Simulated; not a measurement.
# YN (model cell, started as CsCl type), mode at Γ of 213.6i cm⁻¹, pattern of space group no. 160: energy from the parent against largest atomic shift, fitted and tested on a withheld row

System: YN (model cell, started as CsCl type), mode at Γ of 213.6i cm⁻¹, pattern of space group no. 160, 1 Y and 1 N in the cell. Cell as run: a = 2.932, b = 2.932, c = 2.932 Å, angles 90.0, 90.0, 90.0°, 2 atoms. From the study “YN (model cell, started as CsCl type): following an unstable mode”.

Method: DFT LDA, scalar-relativistic, plane waves, PAW. Settings shared by all rows: cutoff 420 eV, Methfessel-Paxton occupations, smearing width 0.15 eV. Each path keeps the symmetry of its pattern, so a lower phase may lie along a pattern not tried. The starting cell was built on a prototype and not taken from a measurement, so the phase need not exist.

Computed values, one withheld:

```csv
largest atomic shift (Å),energy from the parent (meV/atom)
0,0.00
0.04,-1.01
0.08,-3.79
0.14,?
0.22,-16.27
0.32,-5.15
0.45,81.96
```

**Question.** Choose a law, fit it, and give the withheld energy from the parent (largest atomic shift = 0.14 Å).

**Law.** Measured from the parent, where it is zero, the energy is expanded in even powers of the amplitude, as for a mode whose two signs are alike. In symbols, E = c2 u² + c4 u⁴ + c6 u⁶, with energy from the parent in meV/atom.

**Fit.** Least squares on 5 rows gives c2 = -617.994, c4 = 6050.41 and c6 = -4937.72.

```csv
largest atomic shift (Å),computed,fit,computed − fit
0.04,-1.01,-0.973,-0.037
0.08,-3.79,-3.709,-0.081
0.22,-16.27,-16.297,0.027
0.32,-5.15,-5.141,-0.009
0.45,81.96,81.959,0.001
```

The quadratic term is negative, so the parent is unstable along this mode; the fit's minimum lies at u = 0.234 Å, 16.5 meV/atom down.

**Prediction.** At largest atomic shift = 0.14 Å the law predicts -9.826 meV/atom. The computed value is -9.92 meV/atom, 0.094 below the prediction. The row lies between fitted rows, so this is an interpolation. The miss is 2.3 times the rms residual of the fit, 0.042.

Wall times in the study that this comes from, which may hold more runs than are used here (LDA, YN, cutoff 420 eV), all on 4 threads of Intel Xeon Platinum 8259CL at 2.50GHz (Skylake/Cascade Lake), shared host:

| run | atoms | k-mesh | q-mesh | runs | wall time |
| --- | --- | --- | --- | --- | --- |
| SCF | 2 | 6×6×6 | – | 1 | 0.37 s |
| cell relaxation | 2 | 8×8×8 | – | 1 | 2.3 s |
| cell relaxation | 2 | 12×12×12 | – | 4 | 1.4 to 13 s each |
| DFPT phonons | 2 | 12×12×12 | – | 2 | 4.3 to 11 s each |
| DFPT phonons | 2 | 12×12×12 | 4×4×4 | 1 | 1.7 min |
| SCF | 4 | 12×10×10 | – | 8 | 1.9 s each |
| cell relaxation | 4 | 12×10×10 | – | 1 | 24 s |
| cell relaxation | 4 | 10×10×12 | – | 1 | 12 s |
| DFPT phonons | 4 | 10×10×12 | – | 1 | 32 s |
| SCF | 2 | 12×12×12 | – | 15 | 0.6 to 3.5 s each |

[Logs are printed without paths, hosts, clocks, repeated set-up lines and the standing remarks that a program may print on its own settings, such as how far it seeks lower states.]

[Hosts, paths, dates, database ids (printed as entryN), source tags and the programs' standing remarks are cut or masked in the printed files.]
